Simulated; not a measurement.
# 2H-CrSe2 bilayer (AA) in a perpendicular field, part 2 of 3

Wanted: the out-of-plane response of the 2H-CrSe2 bilayer (AA). A positive field points along +c.

Plane-wave DFT, PBE-D3(BJ), built-in PAW (the session's first sound run).

So far. Step 2 (Relaxing the slab): The lattice constant a goes from 3.210 to 3.171 Å.

### Step 3. Atoms held, field 0

A sawtooth potential applies the field, turning back in the middle of the vacuum. With the dipole correction the typed value is the field outside the slab. The induced dipole is small, so the SCF threshold is tight.

The cell differs from the one that the last finished run ended in (c 50.237 → 27.986 Å).

File input.yaml:

```yaml
crystal:
  lattice:
    - [3.1710140817, 0.0, 0.0]
    - [-1.5855070409, 2.7461787505, 0.0]
    - [0.0, 0.0, 27.9861071848]
  atoms:
    - { symbol: Se, position: [0.3333333333, 0.6666666667, 0.3215881344] }
    - { symbol: Cr, position: [0.0, 0.0, 0.3778202898] }
    - { symbol: Se, position: [0.3333333333, 0.6666666667, 0.4340403288] }
    - { symbol: Se, position: [0.3333333333, 0.6666666667, 0.5659596712] }
    - { symbol: Cr, position: [0.0, 0.0, 0.6221797102] }
    - { symbol: Se, position: [0.3333333333, 0.6666666667, 0.6784118656] }
kpoints:
  mp_grid: { grid: [18, 18, 1] }
  band_path:
    path: [[0, 0, 0], [0.5, 0, 0], [0.33333333, 0.33333333, 0], [0, 0, 0]]
    npoints: 16
hamiltonian:
  xc: pbe
  dispersion: d3bj
scf:
  occupations: { method: fermi_dirac, width: 0.02585 }
  convergence: { dr2_threshold: 1.0e-10 }
efield:
  axis: 3
  dipole_correction: true
  ramp_position: 0.97
  ramp_width: 0.06
  amplitude: 0
output:
  dos: { projected: true, e_range: [-6, 5] }
  bader: true
  write_potential: true
  write_density: true
  volumetric_format: npy
  elf: true
```

On the command line:

```
> dft run input.yaml --threads 4 --pin off --max-ram 6144MiB --backend cpu --events-out ev --progress --plain --runs-dir out
```

Numbers of over 12 decimals in the logs are rounded to 6 here.

Output:

```text
[...]
Crystal: 6 atoms, lattice volume = 243.708 Å³
Basis set: ecut = 420 eV, 4749 PW (Γ)
Bands: 56, of which v1, the nominal top of the filled ones, is band 46 counted from 1 (45 counted from 0)
Symmetry: 6 space group operations
k-points: 37 of 324 (time reversal used)
[...]
SCF iter   1: F=—  HF=-28636.705416 eV  |F-HF|=—  |Δ(HF+E_count)|=         —  Δρ=3.43e-3  dr2=1.65e-1  ethr=1.77e-3  p=0.000 e·Å  D=3.79e-13 V/Å  ΔV_dip=-0.00 eV  dr2_dipole=5.15e-12  V_vac-E_F(+/−)=4.49/4.49 eV  ⟨swp⟩=9.8  Hψ=8597  notcnv=0  defer=3
efield: sawtooth ramp at fractional position 0.9700 (set: `efield.ramp_position`, or a place that a band, a saddle search or an elastic batch's reference lends), width 0.0600; the density the first Hamiltonian is built on has a dipole p = 0.000 e·Å; the dipole correction subtracts the counter field D = 3.79e-13 V/Å, which shifts the + side's vacuum level by -0.00 eV against the − side's; the planar-averaged density in the ramp window peaks in size at 1.7e-5 e/Å³
[...]
SCF iter   2: F=—  HF=-28636.700134 eV  |F-HF|=—  |Δ(HF+E_count)|=   5.28e-3  Δρ=2.52e-3  dr2=7.45e-2  ethr=1.80e-4  p=-0.000 e·Å  D=-2.29e-6 V/Å  ΔV_dip=0.00 eV  dr2_dipole=3.04e-8  V_vac-E_F(+/−)=4.79/4.79 eV  ⟨swp⟩=2.8  Hψ=3165  notcnv=0  defer=74
[...]
SCF iter  15: F=-28636.696649 eV  HF=-28636.696649 eV  |F-HF|=1.16e-10  |Δ(HF+E_count)|=    0.00e0  Δρ=6.84e-8  dr2=2.03e-11  ethr=1.00e-12  p=0.000 e·Å  D=4.81e-8 V/Å  ΔV_dip=-0.00 eV  dr2_dipole=2.88e-13  V_vac-E_F(+/−)=4.80/4.80 eV  ⟨swp⟩=11.3  Hψ=7071  notcnv=0
SCF 1 converged in 15 iterations: F = -28636.696649 eV  dr2 = 2.03e-11
[...]
NSCF: frozen V_eff on 49 k-points
efield: sawtooth ramp at fractional position 0.9700 (kept from the solve that this one continues, or follows in the run), width 0.0600; the density the first Hamiltonian is built on has a dipole p = 0.000 e·Å; the dipole correction subtracts the counter field D = 4.81e-8 V/Å, which shifts the + side's vacuum level by -0.00 eV against the − side's; the planar-averaged density in the ramp window peaks in size at 6.4e-6 e/Å³
[...]
SCF converged after 15 iterations
Free energy (F): -28636.696649 eV
[...]
Internal energy: -28636.696649 eV  (E = F + TS)
E sigma→0 (E₀):  -28636.696649 eV
Fermi energy:    2.845167 eV
Dipole field:    D = -0.000001 V/Å  (p = -0.000001 e·Å, saw-weighted, corrected)
Work function:   Φ+ = 4.7983 eV   Φ− = 4.7983 eV
Levels:          The Fermi level and band energies are counted from a zero that moves with the ramp; work functions are not
[...]
--- Band table (eV; the first three rows and the last of 37) ---
  k-point 0: bands = [... 42 lower, 1.5774, 1.5774, 2.0659, 2.3760, 5.3464, 5.3464, 5.3936, 5.3936, ... 6 higher]
  k-point 1: bands = [... 42 lower, 1.5447, 1.6095, 2.0673, 2.3653, 5.1210, 5.1788, 5.2331, 5.3038, ... 6 higher]
  k-point 2: bands = [... 42 lower, 1.4347, 1.6349, 2.0578, 2.3176, 4.6153, 4.7051, 4.7068, 4.8235, ... 6 higher]
  k-point 36: bands = [... 42 lower, 0.5503, 0.8910, 2.4209, 2.4506, 3.2456, 3.2522, 4.0423, 4.2042, ... 6 higher]
--- Bader charges: 6 sites ---
  site symbol  charge [e]  shift [e]
     0     Se     -0.4714     0.0012
     1     Cr      0.9426     0.0024
     2     Se     -0.4712     0.0012
     3     Se     -0.4712     0.0012
     4     Cr      0.9426     0.0024
     5     Se     -0.4714     0.0012
  estimated error of the sums over rays = 8.2e-4 e
```

Run time: 27 s. Hardware: 4 threads of Intel Xeon Platinum 8488C (Sapphire Rapids), shared host; peak memory 1 GiB.

This step gave:

| Quantity | Value |
| --- | --- |
| dipole along the normal | -8.15e-7 e·Å |
| gap along the path | 0.7950 eV |
| smallest direct gap along the path | 0.7950 eV |
| ionisation energy, upper face | 5.193 eV |
| electron affinity, upper face | 4.398 eV |
| gap, the smaller of path and mesh | 0.7950 eV |

Running mean over a fixed 2.8 Å (it still follows the layers) of the planar mean; the ramp of the sawtooth is left out. Table of electron's electrostatic potential energy less the Fermi level by z:

```
z (Å)  electron's electrostatic potential energy less the Fermi level (eV)
    4                                                                 4.80
    5                                                                 4.79
    6                                                                 4.74
    7                                                                 3.65
    8                                                              -0.0543
    9                                                                -4.31
   10                                                                -7.50
   11                                                                -7.54
   12                                                                -5.08
   13                                                               -0.757
   14                                                                 1.47
   15                                                               -0.807
   16                                                                -5.15
   17                                                                -7.54
   18                                                                -7.49
   19                                                                -4.23
   20                                                              -2.1e-5
   21                                                                 3.69
   22                                                                 4.74
   23                                                                 4.80
   24                                                                 4.80
```

The density of states has structure finer than the step of the table below, so its rows give means over 0.25 eV, whole bins alone (the curve runs from -6 to 2.38 eV). Peaks (eV: height): -2.280: 15.4, -1.890: 15.6, -1.670: 11.7, -0.870: 10.1, 0.670: 18.1, 0.810: 16.2, 0.890: 22.7.

Density of states against energy, zero at the Fermi level of the run, which the smearing sets inside the gap; means over each step:

energy (eV), density of states (states/eV a cell) and a bar:
```
    -5.75        3.5 #########
    -5.50        4.8 ############
    -5.25        6.3 ################
    -5.00        3.4 ########
    -4.75        1.9 #####
    -4.50        3.5 #########
    -4.25        6.4 ################
    -4.00        5.4 #############
    -3.75        3.5 #########
    -3.50        3.5 #########
    -3.25        3.9 ##########
    -3.00        4.8 ############
    -2.75        5.2 #############
    -2.50        3.7 #########
    -2.25        7.3 ##################
    -2.00        7.5 ###################
    -1.75        9.0 ######################
    -1.50        5.5 ##############
    -1.25        3.6 #########
    -1.00        5.8 ##############
    -0.75        6.9 #################
    -0.50        2.7 #######
    -0.25        0.0 
     0.00        0.0 
     0.25        0.0 
     0.50        2.4 ######
     0.75       12.2 ##############################
     1.00        9.1 ######################
     1.25        6.1 ###############
     1.50        7.1 #################
     1.75        4.5 ###########
     2.00        3.1 ########
     2.25        2.4 ######
```

Projected DOS per atom over height of the atomic layer and energy from the Fermi level. Layers: Se Cr Se Se Cr Se from below.

Values in states/eV, 22 rows by 6 columns, each cell a mean:
```
0.36 0.55 0.38 0.38 0.55 0.36
0.50 1.00 0.55 0.55 1.00 0.50
0.77 2.05 0.70 0.70 2.05 0.77
0.61 2.96 0.54 0.54 2.96 0.61
0.35 3.10 0.40 0.40 3.10 0.35
0.01 0.11 0.01 0.01 0.11 0.01
0.00 0.00 0.00 0.00 0.00 0.00
0.08 1.02 0.14 0.14 1.02 0.08
0.42 2.73 0.43 0.43 2.73 0.42
0.50 0.86 0.47 0.47 0.86 0.50
1.01 1.40 1.02 1.02 1.40 1.01
1.18 1.54 1.08 1.08 1.54 1.18
0.77 0.98 0.76 0.76 0.98 0.77
0.71 1.10 0.71 0.71 1.10 0.71
0.68 0.74 0.65 0.65 0.74 0.68
0.66 0.47 0.63 0.63 0.47 0.66
0.90 0.55 0.81 0.81 0.55 0.90
1.01 0.60 1.13 1.13 0.60 1.01
0.43 0.20 0.46 0.46 0.20 0.43
0.82 0.52 0.78 0.78 0.52 0.82
1.01 0.55 1.03 1.03 0.55 1.01
0.58 0.33 0.62 0.62 0.33 0.58
```
Columns: height of the atomic layer (Å) from 9 to 19.0 (not evenly spaced); rows upwards: energy from the Fermi level (eV) from -5.96 to 2.32.

Electronic bands along the path, in eV, zero at the Fermi level of the run, which the smearing sets inside the gap:

```
  point  band 43  band 44  band 45  band 46  band 47  band 48  band 49  band 50
      Γ    -1.27    -1.27    -0.78    -0.47     2.50     2.50     2.55     2.55
halfway    -1.58    -1.57    -1.04    -0.94     0.80     1.00     1.37     1.46
      M    -1.22    -1.09    -1.07    -1.04     0.63     0.63     0.84     0.89
halfway    -2.25    -1.88    -0.64    -0.59     0.59     0.61     1.05     1.15
      K    -2.29    -1.95    -0.42    -0.39     0.40     0.41     1.20     1.36
halfway    -1.67    -1.29    -0.93    -0.88     0.67     0.87     1.05     1.11
      Γ    -1.27    -1.27    -0.78    -0.47     2.50     2.50     2.55     2.55
```

Valence density in the ca plane at fractional y = 0.667, with atoms of Se within 0.2 Å of it. It is the smooth field of the valence electrons, not physical close to the nuclei.

Ten steps, logarithmic in the rise over the least value, from '0' (0 e/Å³) to '9' (28 e/Å³), each cell a mean:
```
00000000000000000000111122111100000000111112
00000000000000000000111122111100000000011112
00000000000000000011221111112211000001122111
00000000000000000124542111224532100012454211
00000000000000000137984211248973100014797321
00000000000000000137984211248973100024897421
00000000000000000124653211235542100012464211
00000000000000000012222111122221000001222211
```
Columns run along c (16.0 Å, from fractional 0.06 to 0.64 of the cell), rows up along a (3.2 Å). Atoms in or near the plane, at fractional coordinates: Se at (0.32, 0.33), Se at (0.43, 0.33), Se at (0.57, 0.33).

Electrostatic potential energy in the ca plane at fractional y = 0.667, with atoms of Se within 0.2 Å of it. With pseudopotentials it is smooth inside the atoms' cores, unlike the true potential.

Values in eV, 5 rows by 16 columns, each cell a mean:
```
  8   8   8   8   8   7   6   4  -3  -5   3   6   7   6   3  -5
  8   8   8   8   8   7   4  -4  -1  -1  -4   3   7   3  -4  -1
  8   8   8   8   8   7  -3 -12  -6  -3 -12  -7   7  -7 -12  -3
  8   8   8   8   8   7  -5  -8  -7  -4  -9  -8   6  -8  -9  -4
  8   8   8   8   8   7   2 -11  -2  -1 -11  -1   7  -1 -11  -1
```
Columns run along c (16.0 Å, from fractional 0.06 to 0.64 of the cell; values clipped at the 3rd and 97th percentile), rows up along a (3.2 Å). Atoms in or near the plane, at fractional coordinates: Se at (0.32, 0.33), Se at (0.43, 0.33), Se at (0.57, 0.33).

ELF in the ca plane at fractional y = 0.667, with atoms of Se within 0.2 Å of it. It is the smooth field of the valence electrons, not physical close to the nuclei.

Ten even steps from '0' (0.00) to '9' (0.89), each cell a mean:
```
00000000000000000123342111134332100012344211
00000000000000000012332111123321000001233211
00000000000000013567776311367776410257777521
00000000000000257998788522687789820489878752
00000000000001479997347633674379941599635752
00000000000001479996237633673279941699624752
00000000000000258998778623687789830499877752
00000000000000024677776311377877510267877631
```
Columns run along c (16.0 Å, from fractional 0.06 to 0.64 of the cell), rows up along a (3.2 Å). Atoms in or near the plane, at fractional coordinates: Se at (0.32, 0.33), Se at (0.43, 0.33), Se at (0.57, 0.33).

The gap is 0.80 eV, with the valence edge 5.19 eV and the conduction edge 4.40 eV under the upper vacuum level.

### Step 4. Single point, field 0.03 V/Å

Changes to input.yaml since step 3:

```diff
@@ -28,6 +28,4 @@
   ramp_width: 0.06
-  amplitude: 0
+  amplitude: 0.03
 output:
-  dos: { projected: true, e_range: [-6, 5] }
-  bader: true
   write_potential: true
@@ -35,2 +33 @@
   volumetric_format: npy
-  elf: true
```

Output:

```text
[...]
Crystal: 6 atoms, lattice volume = 243.708 Å³
Basis set: ecut = 420 eV, 4749 PW (Γ)
Bands: 56, of which v1, the nominal top of the filled ones, is band 46 counted from 1 (45 counted from 0)
Symmetry: 6 space group operations
k-points: 37 of 324 (time reversal used)
[...]
k-point 0: bands = [... 42 lower, 1.5923, 1.5923, 2.0650, 2.3769, 5.3410, 5.3410, 5.3984, 5.3984, ... 6 higher]
  k-point 1: bands = [... 42 lower, 1.5406, 1.6136, 2.0665, 2.3662, 5.1170, 5.1802, 5.2321, 5.3072, ... 6 higher]
  k-point 2: bands = [... 42 lower, 1.4334, 1.6360, 2.0570, 2.3186, 4.6140, 4.6867, 4.7250, 4.8247, ... 6 higher]
  k-point 36: bands = [... 42 lower, 0.5494, 0.8918, 2.4128, 2.4586, 3.2311, 3.2666, 4.0404, 4.2060, ... 6 higher]
[key lines of the parts left out:]
SCF converged after 20 iterations
Free energy (F): -28636.696891 eV
Fermi energy:    2.844767 eV
Dipole field:    D = 0.011980 V/Å  (p = 0.016134 e·Å, saw-weighted, corrected)
```

Run time: 19 s. Hardware: 4 threads; peak memory 0.97 GiB.

The dipole is 0.0161 e·Å, and the gap 0.772 eV.

### Step 5. Single point, field -0.03 V/Å

Changes to input.yaml since step 4:

```diff
@@ -28,3 +28,3 @@
   ramp_width: 0.06
-  amplitude: 0.03
+  amplitude: -0.03
 output:
```

Output:

```text
[...]
Crystal: 6 atoms, lattice volume = 243.708 Å³
Basis set: ecut = 420 eV, 4749 PW (Γ)
Bands: 56, of which v1, the nominal top of the filled ones, is band 46 counted from 1 (45 counted from 0)
Symmetry: 6 space group operations
k-points: 37 of 324 (time reversal used)
[...]
k-point 0: bands = [... 42 lower, 1.5923, 1.5923, 2.0650, 2.3769, 5.3410, 5.3410, 5.3984, 5.3984, ... 6 higher]
  k-point 1: bands = [... 42 lower, 1.5406, 1.6136, 2.0665, 2.3662, 5.1170, 5.1802, 5.2321, 5.3072, ... 6 higher]
  k-point 2: bands = [... 42 lower, 1.4334, 1.6360, 2.0570, 2.3186, 4.6140, 4.6867, 4.7250, 4.8248, ... 6 higher]
  k-point 36: bands = [... 42 lower, 0.5494, 0.8918, 2.4128, 2.4586, 3.2311, 3.2666, 4.0404, 4.2060, ... 6 higher]
[key lines of the parts left out:]
SCF converged after 20 iterations
Free energy (F): -28636.696891 eV
Fermi energy:    2.844769 eV
Dipole field:    D = -0.011981 V/Å  (p = -0.016136 e·Å, saw-weighted, corrected)
```

Elapsed: 19 s, on 4 threads; peak memory 0.97 GiB; 74 s of CPU time.

The dipole is -0.0161 e·Å, and the gap 0.772 eV.

### Step 6. Single point, field 0.15 V/Å

Changes to input.yaml since step 5:

```diff
@@ -28,3 +28,3 @@
   ramp_width: 0.06
-  amplitude: -0.03
+  amplitude: 0.15
 output:
```

Output:

```text
[...]
Crystal: 6 atoms, lattice volume = 243.708 Å³
Basis set: ecut = 420 eV, 4749 PW (Γ)
Bands: 56, of which v1, the nominal top of the filled ones, is band 46 counted from 1 (45 counted from 0)
Symmetry: 6 space group operations
k-points: 37 of 324 (time reversal used)
[...]
k-point 0: bands = [... 42 lower, 1.6612, 1.6612, 2.0448, 2.3966, 5.2805, 5.2805, 5.4101, 5.4101, ... 6 higher]
  k-point 1: bands = [... 42 lower, 1.6052, 1.6653, 2.0476, 2.3861, 5.0617, 5.1531, 5.2597, 5.2982, ... 6 higher]
  k-point 2: bands = [... 42 lower, 1.4512, 1.6583, 2.0390, 2.3400, 4.5856, 4.6098, 4.7997, 4.8516, ... 6 higher]
  k-point 36: bands = [... 42 lower, 0.5292, 0.9110, 2.3464, 2.5233, 3.1607, 3.3353, 4.0030, 4.2263, ... 6 higher]
[key lines of the parts left out:]
SCF converged after 21 iterations
Free energy (F): -28636.702700 eV
Fermi energy:    2.842152 eV
Dipole field:    D = 0.059918 V/Å  (p = 0.080699 e·Å, saw-weighted, corrected)
```

Run time: 20 s. Hardware: 4 threads; peak memory 0.97 GiB; 79 s of CPU time.

The dipole is 0.0807 e·Å, and the gap 0.637 eV.

### Step 7. Single point, field 0.25 V/Å

Changes to input.yaml since step 6:

```diff
@@ -28,3 +28,3 @@
   ramp_width: 0.06
-  amplitude: 0.15
+  amplitude: 0.25
 output:
```

Output:

```text
[...]
Crystal: 6 atoms, lattice volume = 243.708 Å³
Basis set: ecut = 420 eV, 4749 PW (Γ)
Bands: 56, of which v1, the nominal top of the filled ones, is band 46 counted from 1 (45 counted from 0)
Symmetry: 6 space group operations
k-points: 37 of 324 (time reversal used)
[...]
k-point 0: bands = [... 42 lower, 1.7173, 1.7173, 2.0130, 2.4277, 5.2222, 5.2222, 5.3583, 5.3583, ... 6 higher]
  k-point 1: bands = [... 42 lower, 1.6614, 1.7145, 2.0187, 2.4174, 5.0041, 5.1005, 5.2404, 5.2702, ... 6 higher]
  k-point 2: bands = [... 42 lower, 1.5074, 1.6873, 2.0136, 2.3729, 4.5377, 4.5524, 4.8584, 4.8914, ... 6 higher]
  k-point 36: bands = [... 42 lower, 0.4965, 0.9417, 2.2877, 2.5789, 3.1015, 3.3914, 3.9542, 4.1761, ... 6 higher]
[key lines of the parts left out:]
SCF converged after 21 iterations
Free energy (F): -28636.713462 eV
Fermi energy:    2.840228 eV
Dipole field:    D = 0.099906 V/Å  (p = 0.134555 e·Å, saw-weighted, corrected)
```

Run time: 20 s. Hardware: 4 threads; peak memory 0.97 GiB; 77 s of CPU time.

The dipole is 0.135 e·Å, and the gap 0.523 eV.

### Step 8. Atoms held, field -0.25 V/Å

Changes to input.yaml since step 7:

```diff
@@ -28,4 +28,6 @@
   ramp_width: 0.06
-  amplitude: 0.25
+  amplitude: -0.25
 output:
+  dos: { projected: true, e_range: [-6, 5] }
+  bader: true
   write_potential: true
@@ -33 +35,2 @@
   volumetric_format: npy
+  elf: true
```

Output:

```text
[...]
Crystal: 6 atoms, lattice volume = 243.708 Å³
Basis set: ecut = 420 eV, 4749 PW (Γ)
Bands: 56, of which v1, the nominal top of the filled ones, is band 46 counted from 1 (45 counted from 0)
Symmetry: 6 space group operations
k-points: 37 of 324 (time reversal used)
[...]
k-point 36: bands = [... 42 lower, 0.4965, 0.9417, 2.2877, 2.5789, 3.1015, 3.3915, 3.9542, 4.1761, ... 6 higher]
--- Bader charges: 6 sites ---
  site symbol  charge [e]  shift [e]
     0     Se     -0.4595     0.0012
     1     Cr      0.9426     0.0024
     2     Se     -0.4787     0.0012
     3     Se     -0.4637     0.0012
     4     Cr      0.9425     0.0024
     5     Se     -0.4831     0.0012
  estimated error of the sums over rays = 8.1e-4 e
[key lines of the parts left out:]
SCF converged after 20 iterations
Free energy (F): -28636.713462 eV
Fermi energy:    2.840231 eV
Dipole field:    D = -0.099905 V/Å  (p = -0.134553 e·Å, saw-weighted, corrected)
```

It took 30 s on 4 threads; peak memory 1 GiB; 2 min of CPU time.

The dipole is -0.135 e·Å, and the gap 0.523 eV.

(Continued in part 3 of 3.)

[Logs are printed without paths, hosts, clocks, repeated set-up lines and the standing remarks that a program may print on its own settings, such as how far it seeks lower states.]

[Hosts, paths, dates, database ids (printed as entryN), source tags and the programs' standing remarks are cut or masked in the printed files.]

[Maps of the electrostatic potential energy from the program leave out the sawtooth potential of an applied field or a dipole correction, so their vacuum need not be flat; planar profiles and work functions include it.]

[The density of states shown here was stored with 400 of the rows of the run's finer table, so its peaks can read low, often by over a quarter, or be missed, and its means over a window can be off by a tenth or more.]
